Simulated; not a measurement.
## Cs2MgS2 (model structure): optical spectrum from first principles

Aim: the dielectric function of Cs2MgS2 (model structure), and the optical constants that follow from it. The structure is a model built here, which may or may not match a known phase. It was built so: All Ni replaced by Mg and O replaced by S in the I4/mmm structure of Cs2NiO2.

Main program and level: unnamed code; DFT, PBE, plane-wave PAW, default files, scalar-relativistic, independent-particle optical response without local fields.

### 1. Starting point

It takes space group I4/mmm (No. 139, tetragonal). The conventional cell has a = 4.910 Å, b = 4.910 Å, c = 15.144 Å, α = 90.00°, β = 90.00°, γ = 90.00°. Nearest to Cs lie 5 S at 3.41 to 3.50 Å. S has 1 Mg at 1.88 Å and 5 Cs at 3.41 to 3.50 Å nearest. Nearest to Mg lie 2 S at 1.88 Å. All Ni replaced by Mg and O replaced by S in the I4/mmm structure of Cs2NiO2. Farther neighbours and most contacts between anions are not listed.

### 2. Relaxation

The structure was built or cut out here, so it is relaxed before any spectrum is computed.

This step: DFT, PBE, plane-wave PAW, default files, scalar-relativistic, relaxation.

input.yaml reads:

```yaml
crystal:
  lattice:
    - [-2.45521126, 2.45521126, 7.57192168]
    - [2.45521126, -2.45521126, 7.57192168]
    - [2.45521126, 2.45521126, -7.57192168]
  atoms:
    - { symbol: Cs, position: [0.65079079, 0.65079079, 0.0] }
    - { symbol: Cs, position: [0.34920921, 0.34920921, 0.0] }
    - { symbol: S, position: [0.87565466, 0.87565466, 0.0] }
    - { symbol: S, position: [0.12434534, 0.12434534, 0.0] }
    - { symbol: Mg, position: [0.0, 0.0, 0.0] }
kpoints:
  mp_grid: { grid: [7, 7, 7] }
scf:
  occupations: { method: fermi_dirac, width: 0.05 }
hamiltonian:
  xc: pbe
  pseudopotentials: { kind: paw }
output:
  forces: true
  stress: true
relax:
  f_tol: 0.02
  max_steps: 50
  cell: {}
```

Launch:

```bash
dft run input.yaml --threads 4 --pin off --max-ram 8192MiB --backend cpu --events-out ev --progress --plain --runs-dir out
```

Numbers of over 12 decimals in the logs are rounded to 6 here.

The log of the run:

```text
basis.fft_grid_basis auto: the FFT boxes are laid along the combinations [[1, 0, 1], [0, 1, 1], [0, 0, 1]] of the cell's own vectors, 4.910, 4.910 and 8.330 Å long. The dense box has 36×36×60 points. Along the cell's own vectors, as sized, it would have 60×60×60, 2.78 times as many. Of the 16 symmetry operations that the crystal satisfies within crystal.symmetry.tolerance (time reversal apart; of a slab, those that k [...]
Engine: dft, aarch64-unknown-linux-gnu
Pseudopotentials: kind: paw
Pseudopotential: Cs, paw, valence charge 9, recommended cutoff 420 eV (normal), Cs.paw
Pseudopotential: S, paw, valence charge 6, recommended cutoff 420 eV (normal), S.paw
Pseudopotential: Mg, paw, valence charge 10, recommended cutoff 420 eV (normal), Mg.paw
Functional definition: PBE
  parameter kappa = 0.804
  parameter beta = 0.066725
  exchange = pbe_x(kappa = kappa, mu = beta*pi^2/3)
  correlation = pbe_c(beta = beta)
Crystal: 5 atoms, lattice volume = 182.576 Å³
Basis set: ecut = 420 eV, 3557 PW (Γ), FFT grids on a1+a3, a2+a3, a3, exchange–correlation on 72×72×120 points (8 copies of the dense FFT grid, shifted against one another)
Bands: 25, of which v1, the nominal top of the filled ones, is band 20 counted from 1 (19 counted from 0)
Symmetry: 16 space group operations
Space group: I4/mmm (ITA 139), of the structure as read, at distance tolerance 5.7e-5 Å
k-points: 40 of 343
Non-local potential: Cs, projectors of the file, l = 0: 3, l = 1: 2, l = 2: 2, l = 3: 2
Non-local potential: S, projectors of the file, l = 0: 2, l = 1: 2, l = 2: 2
Non-local potential: Mg, projectors of the file, l = 0: 3, l = 1: 2, l = 2: 1
PAW form: soft (Blöchl's): semilocal exchange-correlation on the pseudo side does not see the compensation charge
PAW one-centre angular grid: Cs, 194 points (default); XC on 64 Gauss nodes
PAW one-centre angular grid: S, 110 points (default); XC on 64 Gauss nodes
PAW one-centre angular grid: Mg, 110 points (default); XC on 64 Gauss nodes
Initial density: superposition of atomic densities (neutral atoms: chi_scale 0, normalization atom), corrected by the library's trained network
Initial wavefunctions: pseudopotential atomic-orbital guess
Functional: x = pbe(κ = 0.804, μ = 0.219515), c = pbe(β = 0.066725)
SCF iter   1: F=—  HF=-15071.905562 eV  |F-HF|=—  |Δ(HF+E_count)|=         —  Δρ=1.64e-3  dr2=1.16e-2  ethr=1.77e-3  ⟨swp⟩=8.2  Hψ=5480  notcnv=0
preconditioner: auto → Resta (q_TF=auto, 2.118 Å⁻¹)  ε∞=3.3  [insulator: Δε(μ)=2.444 eV  Ē_g=9.672 eV  σ=0.050 eV  W_gap=1.00  n_scr=32 (ndim 8)  ℏωp=14.5 eV  f_vac=0.061  D(μ)=0.00/eV (n_scr^D=0)  ε∞_Penn≈3.3]
SCF iter   2: F=—  HF=-15071.903790 eV  |F-HF|=—  |Δ(HF+E_count)|=   1.77e-3  Δρ=8.23e-4  dr2=2.88e-3  ethr=2.91e-5  ⟨swp⟩=2.1  Hψ=1727  notcnv=0  defer=9
SCF iter   3: F=—  HF=-15071.904917 eV  |F-HF|=—  |Δ(HF+E_count)|=   1.13e-3  Δρ=3.08e-4  dr2=5.22e-4  ethr=7.20e-6  ⟨swp⟩=2.0  Hψ=1634  notcnv=0  defer=9
SCF iter   4: F=—  HF=-15071.905388 eV  |F-HF|=—  |Δ(HF+E_count)|=   4.71e-4  Δρ=9.30e-5  dr2=3.22e-5  ethr=1.31e-6  ⟨swp⟩=2.0  Hψ=1475  notcnv=0  defer=9
SCF iter   5: F=—  HF=-15071.905510 eV  |F-HF|=—  |Δ(HF+E_count)|=   1.22e-4  Δρ=2.49e-5  dr2=1.75e-6  ethr=8.05e-8  ⟨swp⟩=2.0  Hψ=1540  notcnv=0  defer=9
SCF iter   6: F=—  HF=-15071.905514 eV  |F-HF|=—  |Δ(HF+E_count)|=   3.54e-6  Δρ=7.72e-6  dr2=1.68e-7  ethr=4.37e-9  ⟨swp⟩=2.0  Hψ=1762  notcnv=0  defer=9
SCF iter   7: F=-15071.905514 eV  HF=-15071.905514 eV  |F-HF|=9.03e-9  |Δ(HF+E_count)|=   3.48e-7  Δρ=1.86e-6  dr2=7.62e-9  ethr=2.50e-10  ⟨swp⟩=4.9  Hψ=3542  notcnv=0
SCF 1 converged in 7 iterations: F = -15071.905514 eV  dr2 = 7.62e-9
  greatest PAW one-centre occupation: 1.001 electrons in one spin orbital (limit 2), on the Mg atom at site 4 (counted from 0), in its partial waves of l = 1
relax step   1: F+E_penalty+E_count = -15071.90551396 eV  Δ(F+E_penalty+E_count) = +0.000e0 eV  max|allowed force component| = 8.476e0 eV/Å  Δτ_max = 0.0000 Å  P = +11.299 GPa  Ω = 182.576 Å³  (7 SCF iters, dr2 threshold 1.00e-7 eV, accepted)
Crystal: 5 atoms, lattice volume = 197.167 Å³
Basis set: ecut = 420 eV, 3879 PW (Γ), FFT grids on a1+a3, a2+a3, a3, exchange–correlation on 72×72×120 points (8 copies of the dense FFT grid, shifted against one another)
Initial density: handed on by an earlier stage of this run
Initial wavefunctions: those handed on with the density
iter 1 solved again at ethr=5.10e-4 eV; its pass at ethr=3.10e-3 eV (dr2=2.04e-1 eV) is discarded
SCF iter   1: F=—  HF=-15074.425211 eV  |F-HF|=—  |Δ(HF+E_count)|=         —  Δρ=7.66e-3  dr2=2.05e-1  ethr=5.10e-4  ⟨swp⟩=1.1  Hψ=6256  notcnv=0
preconditioner: auto → Resta (q_TF=auto, 2.091 Å⁻¹)  ε∞=3.2  [insulator: Δε(μ)=1.888 eV  Ē_g=9.344 eV  σ=0.050 eV  W_gap=1.00  n_scr=32 (ndim 8)  ℏωp=14.0 eV  f_vac=0.112  D(μ)=0.00/eV (n_scr^D=0)  ε∞_Penn≈3.2]
SCF iter   2: F=—  HF=-15074.361104 eV  |F-HF|=—  |Δ(HF+E_count)|=   6.41e-2  Δρ=3.52e-3  dr2=3.50e-2  ethr=5.10e-4  ⟨swp⟩=3.0  Hψ=1491  notcnv=0
SCF iter   3: F=—  HF=-15074.349584 eV  |F-HF|=—  |Δ(HF+E_count)|=   1.15e-2  Δρ=6.40e-4  dr2=1.35e-3  ethr=8.76e-5  ⟨swp⟩=2.9  Hψ=2112  notcnv=0  defer=32
SCF iter   4: F=—  HF=-15074.349944 eV  |F-HF|=—  |Δ(HF+E_count)|=   3.60e-4  Δρ=1.96e-4  dr2=1.23e-4  ethr=3.39e-6  ⟨swp⟩=2.0  Hψ=1502  notcnv=0  defer=32
SCF iter   5: F=—  HF=-15074.350162 eV  |F-HF|=—  |Δ(HF+E_count)|=   2.18e-4  Δρ=4.80e-5  dr2=1.35e-5  ethr=3.09e-7  ⟨swp⟩=2.0  Hψ=1551  notcnv=0  defer=32
SCF iter   6: F=—  HF=-15074.350170 eV  |F-HF|=—  |Δ(HF+E_count)|=   8.19e-6  Δρ=2.13e-5  dr2=1.44e-6  ethr=3.37e-8  ⟨swp⟩=2.2  Hψ=1508  notcnv=0  defer=32
SCF iter   7: F=-15074.350173 eV  HF=-15074.350172 eV  |F-HF|=1.99e-7  |Δ(HF+E_count)|=   2.03e-6  Δρ=5.67e-6  dr2=1.39e-7  ethr=1.25e-9  ⟨swp⟩=5.0  Hψ=3484  notcnv=0
SCF 2 converged in 7 iterations: F = -15074.350173 eV  dr2 = 1.39e-7
  greatest PAW one-centre occupation: 1.000 electrons in one spin orbital (limit 2), on the Mg atom at site 4 (counted from 0), in its partial waves of l = 1
relax step   2: F+E_penalty+E_count = -15074.35017259 eV  Δ(F+E_penalty+E_count) = -2.445e0 eV  max|allowed force component| = 1.178e0 eV/Å  Δτ_max = 0.1627 Å  P = +2.994 GPa  Ω = 197.167 Å³  energy of the carried Pulay correction = -2.341e-4 eV  (7 SCF iters, dr2 threshold 5.00e-7 eV, accepted)
Crystal: 5 atoms, lattice volume = 211.672 Å³
Basis set: ecut = 420 eV, 4135 PW (Γ), FFT grids on a1+a3, a2+a3, a3, exchange–correlation on 72×72×120 points (8 copies of the dense FFT grid, shifted against one another)
iter 1 solved again at ethr=2.69e-4 eV; its pass at ethr=3.10e-3 eV (dr2=1.08e-1 eV) is discarded
SCF iter   1: F=—  HF=-15074.610653 eV  |F-HF|=—  |Δ(HF+E_count)|=         —  Δρ=4.16e-3  dr2=1.10e-1  ethr=2.69e-4  ⟨swp⟩=1.2  Hψ=6067  notcnv=0
preconditioner: auto → Resta (q_TF=auto, 2.067 Å⁻¹)  ε∞=3.1  [insulator: Δε(μ)=1.894 eV  Ē_g=9.295 eV  σ=0.050 eV  W_gap=1.00  n_scr=32 (ndim 8)  ℏωp=13.5 eV  f_vac=0.128  D(μ)=0.00/eV (n_scr^D=0)  ε∞_Penn≈3.1]
SCF iter   2: F=—  HF=-15074.586377 eV  |F-HF|=—  |Δ(HF+E_count)|=   2.43e-2  Δρ=1.62e-3  dr2=9.20e-3  ethr=2.69e-4  ⟨swp⟩=2.9  Hψ=1764  notcnv=0
SCF iter   3: F=—  HF=-15074.586214 eV  |F-HF|=—  |Δ(HF+E_count)|=   1.63e-4  Δρ=6.31e-4  dr2=1.27e-3  ethr=2.30e-5  ⟨swp⟩=2.0  Hψ=1630  notcnv=0
SCF iter   4: F=—  HF=-15074.587033 eV  |F-HF|=—  |Δ(HF+E_count)|=   8.19e-4  Δρ=1.95e-4  dr2=2.32e-4  ethr=3.19e-6  ⟨swp⟩=2.0  Hψ=1609  notcnv=0
SCF iter   5: F=—  HF=-15074.587282 eV  |F-HF|=—  |Δ(HF+E_count)|=   2.49e-4  Δρ=6.03e-5  dr2=1.39e-5  ethr=5.80e-7  ⟨swp⟩=2.0  Hψ=1521  notcnv=0
SCF iter   6: F=—  HF=-15074.587316 eV  |F-HF|=—  |Δ(HF+E_count)|=   3.34e-5  Δρ=1.28e-5  dr2=1.20e-6  ethr=3.47e-8  ⟨swp⟩=2.0  Hψ=1585  notcnv=0
SCF iter   7: F=-15074.587318 eV  HF=-15074.587318 eV  |F-HF|=8.05e-8  |Δ(HF+E_count)|=   1.93e-6  Δρ=4.34e-6  dr2=5.82e-8  ethr=1.25e-9  ⟨swp⟩=5.0  Hψ=3722  notcnv=0
SCF 3 converged in 7 iterations: F = -15074.587318 eV  dr2 = 5.82e-8
relax step   3: F+E_penalty+E_count = -15074.58731764 eV  Δ(F+E_penalty+E_count) = -2.371e-1 eV  max|allowed force component| = 4.400e-1 eV/Å  Δτ_max = 0.1212 Å  P = +1.135 GPa  Ω = 211.672 Å³  energy of the carried Pulay correction = -4.497e-4 eV  (7 SCF iters, dr2 threshold 5.00e-7 eV, accepted)
[...]
relax step   4: F+E_penalty+E_count = -15074.64034109 eV  Δ(F+E_penalty+E_count) = -5.302e-2 eV  max|allowed force component| = 8.704e-2 eV/Å  Δτ_max = 0.0676 Å  P = +0.154 GPa  Ω = 221.205 Å³  energy of the carried Pulay correction = -5.831e-4 eV  (7 SCF iters, dr2 threshold 5.00e-7 eV, accepted)
[...]
relax step   5: F+E_penalty+E_count = -15074.64266219 eV  Δ(F+E_penalty+E_count) = -2.321e-3 eV  max|allowed force component| = 5.710e-3 eV/Å  Δτ_max = 0.0072 Å  P = -0.014 GPa  Ω = 222.417 Å³  energy of the carried Pulay correction = -5.996e-4 eV  (5 SCF iters, dr2 threshold 5.00e-7 eV, accepted)
[...]
relax step   6: F+E_penalty+E_count = -15074.64294075 eV  Δ(F+E_penalty+E_count) = -2.786e-4 eV  max|allowed force component| = 1.032e-2 eV/Å  Δτ_max = 0.0077 Å  P = -0.025 GPa  Ω = 222.180 Å³  energy of the carried Pulay correction = -5.964e-4 eV  (6 SCF iters, dr2 threshold 9.77e-9 eV, accepted)
Basis set: ecut = 420 eV, 4321 PW (Γ), FFT grids on a1+a3, a2+a3, a3, exchange–correlation on 72×72×128 points (8 copies of the dense FFT grid, shifted against one another)
Initial wavefunctions: pseudopotential atomic-orbital guess (no wavefunctions were taken with the density)
iter 1 solved again at ethr=7.07e-7 eV; its pass at ethr=3.10e-3 eV (dr2=2.83e-4 eV) is discarded
SCF iter   1: F=—  HF=-15074.645936 eV  |F-HF|=—  |Δ(HF+E_count)|=         —  Δρ=1.18e-4  dr2=3.32e-6  ethr=7.07e-7  ⟨swp⟩=3.0  Hψ=8053  notcnv=0
preconditioner: auto → Resta (q_TF=auto, 2.050 Å⁻¹)  ε∞=3.1  [insulator: Δε(μ)=1.747 eV  Ē_g=9.191 eV  σ=0.050 eV  W_gap=1.00  n_scr=32 (ndim 8)  ℏωp=13.2 eV  f_vac=0.127  D(μ)=0.00/eV (n_scr^D=0)  ε∞_Penn≈3.1]
SCF iter   2: F=—  HF=-15074.646118 eV  |F-HF|=—  |Δ(HF+E_count)|=   1.83e-4  Δρ=6.04e-5  dr2=8.58e-7  ethr=8.30e-9  ⟨swp⟩=2.0  Hψ=1707  notcnv=0
SCF iter   3: F=—  HF=-15074.646180 eV  |F-HF|=—  |Δ(HF+E_count)|=   6.14e-5  Δρ=6.33e-6  dr2=1.83e-8  ethr=2.14e-9  ⟨swp⟩=2.0  Hψ=1760  notcnv=0
SCF iter   4: F=—  HF=-15074.646180 eV  |F-HF|=—  |Δ(HF+E_count)|=   3.59e-7  Δρ=9.50e-7  dr2=1.53e-9  ethr=4.57e-11  ⟨swp⟩=2.0  Hψ=1800  notcnv=0
SCF iter   5: F=—  HF=-15074.646180 eV  |F-HF|=—  |Δ(HF+E_count)|=  9.57e-10  Δρ=3.19e-7  dr2=2.00e-10  ethr=3.84e-12  ⟨swp⟩=2.0  Hψ=1240  notcnv=0
SCF iter   6: F=-15074.646180 eV  HF=-15074.646180 eV  |F-HF|=6.37e-11  |Δ(HF+E_count)|=   1.50e-9  Δρ=8.04e-8  dr2=2.03e-11  ethr=1.00e-12  ⟨swp⟩=5.0  Hψ=3552  notcnv=0
SCF 7 converged in 6 iterations: F = -15074.646180 eV  dr2 = 2.03e-11
relax step   7: F+E_penalty+E_count = -15074.64618024 eV  Δ(F+E_penalty+E_count) = -3.239e-3 eV  max|allowed force component| = 1.126e-2 eV/Å  Δτ_max = 0.0000 Å  P = +0.003 GPa  Ω = 222.180 Å³  stress off target by 3.80e-2 GPa  SCF on the basis re-selected at this cell (its energy is not comparable with the rows above)  (6 SCF iters)
basis re-selected at this cell: Δ(F+E_penalty+E_count) = -3.239e-3 eV, ΔP = +0.027 GPa vs the last step (what re-selecting the basis moved, of the pressure what is left beyond the Pulay correction that the steps carried, after the strain that the cell walked since its last selection, with what the two solves' SCF thresholds leave and, on support functions, any second-order correction that the steps lacked; it is no measure of the basis error at this ecutwfc). The dense FFT grid was sized anew with the basis: this SCF ran on 36×36×64 points, the steps before it on 36×36×60, so part of this shift can come from that change (see relax.cell in the input reference). [rest of the remark cut]
SCF converged after 6 iterations
Free energy (F): -15074.646180 eV
Harris-Foulkes:  -15074.646180 eV  (|F-HF|=6.37e-11)
Internal energy: -15074.646180 eV  (E = F + TS)
E sigma→0 (E₀):  -15074.646180 eV
Fermi energy:    3.081070 eV
--- Per-component energies (eV) ---
  E_band       = -534.941954
  E_kinetic    = 573.158390
  E_local      = -2966.552388  (includes V_loc(G=0)·N_el)
  E_nonlocal   = 212.613868
  E_hartree    = 1095.200492
  E_xc         = -572.447490
  E_vxc        = -465.765916  (∫ρ·V_xc dr)
  E_paw        = -11626.132313  (= ΣΔE_a)
  E_vpaw       = -78.796832  (= ΣTr[D̂ρ^β])
  E_aug_tail   = -0.000001  (compensation charges beyond the density's cutoff)
  E_ewald      = -1790.486738
  E_smearing   = -0.000000  (= −TS)
  E_closure    = 0.000000  (closes the sum)
  Σ components = -15074.646180   (vs F -15074.646180, Δ=0.00e0)
--- Forces (eV/Å), atoms counted from 1 ---
  atom   1  Cs     0.00000000     0.00000000    -0.00392581
  atom   2  Cs     0.00000000    -0.00000000     0.00392581
  atom   3  S     -0.00000000     0.00000000     0.01125955
  atom   4  S     -0.00000000     0.00000000    -0.01125955
  atom   5  Mg     0.00000000     0.00000000     0.00000000
  max |Σ_I F_I| component: 3.47e-18 eV/Å
--- Stress (GPa, compression-positive) ---
       -0.015015       0.000000      -0.000000
        0.000000      -0.015015       0.000000
        0.000000       0.000000       0.038001
  P = ⅓ Tr σ = 0.0027 GPa (0.027 kbar)
--- Relaxed structure (6 steps of the walk, 6 accepted, 1 SCFs on fresh bases) ---
  F+E_penalty+E_count = -15074.64618024 eV   max|allowed force component| = 1.126e-2 eV/Å   (the final SCF, on the basis selected at the relaxed cell)
  cell:  # Å, volume = 222.1804 Å³
    - [-2.538143, 2.538143, 8.622109]
    - [2.538143, -2.538143, 8.622109]
    - [2.538143, 2.538143, -8.622109]
  atoms:
    - { symbol: Cs, position: [0.664456, 0.664456, 0] }
    - { symbol: Cs, position: [0.335544, 0.335544, 0] }
    - { symbol: S, position: [0.868927, 0.868927, 0] }
    - { symbol: S, position: [0.131073, 0.131073, 0] }
    - { symbol: Mg, position: [4.0092412616705956e-19, 4.009241261670594e-19, 0] }
```

The job ended after 17 s (4 threads of Arm Neoverse V1, shared host; peak memory 0.64 GiB; 65 s of CPU time).

Relaxation path:

| step | energy less that of the first step (eV) | largest force component (eV/Å) | pressure (GPa) | volume (Å³) |
| --- | --- | --- | --- | --- |
| 1 | 0.0000 | 8.4756 | 11.30 | 182.58 |
| 2 | -2.4447 | 1.1778 | 2.99 | 197.17 |
| 3 | -2.6818 | 0.4400 | 1.13 | 211.67 |
| 4 | -2.7348 | 0.0870 | 0.15 | 221.20 |
| 5 | -2.7371 | 0.0057 | -0.01 | 222.42 |
| 6 | -2.7374 | 0.0103 | -0.02 | 222.18 |
| 7* | -2.7407 | 0.0113 | 0.00 | 222.18 |

Relaxation steps marked * repeat the geometry before them on a plane-wave basis chosen anew for their cell, so energy and pressure can jump there.

Forces are held to the 16 operations that the run works with; a distortion that breaks them can't arise in this run.

| cell as run | before | after | change |
| --- | --- | --- | --- |
| a (Å) | 8.330 | 9.339 | +12.1 % |
| b (Å) | 8.330 | 9.339 | +12.1 % |
| c (Å) | 8.330 | 9.339 | +12.1 % |
| α (°) | 145.72 | 148.46 | +1.9 % |
| β (°) | 145.72 | 148.46 | +1.9 % |
| γ (°) | 49.27 | 45.20 | -8.2 % |
| volume (Å³/atom) | 36.52 | 44.44 | +21.7 % |

The atoms that moved most (Å, as changes of fractional coordinates times the final cell):

| atom | dx | dy | dz | length |
| --- | --- | --- | --- | --- |
| Cs1 | 0.000 | 0.000 | 0.236 | 0.236 |
| Cs2 | 0.000 | 0.000 | -0.236 | 0.236 |
| S4 | 0.000 | 0.000 | 0.116 | 0.116 |
| S3 | 0.000 | 0.000 | -0.116 | 0.116 |

The relaxation ends with a largest force component of 0.011 eV/Å and a pressure of 0.00 GPa.

(Continued in part 2 of 3.)

[Logs are printed without paths, hosts, clocks, repeated set-up lines and the standing remarks that a program may print on its own settings, such as how far it seeks lower states.]

[Hosts, paths, dates, database ids (printed as entryN), source tags and the programs' standing remarks are cut or masked in the printed files.]
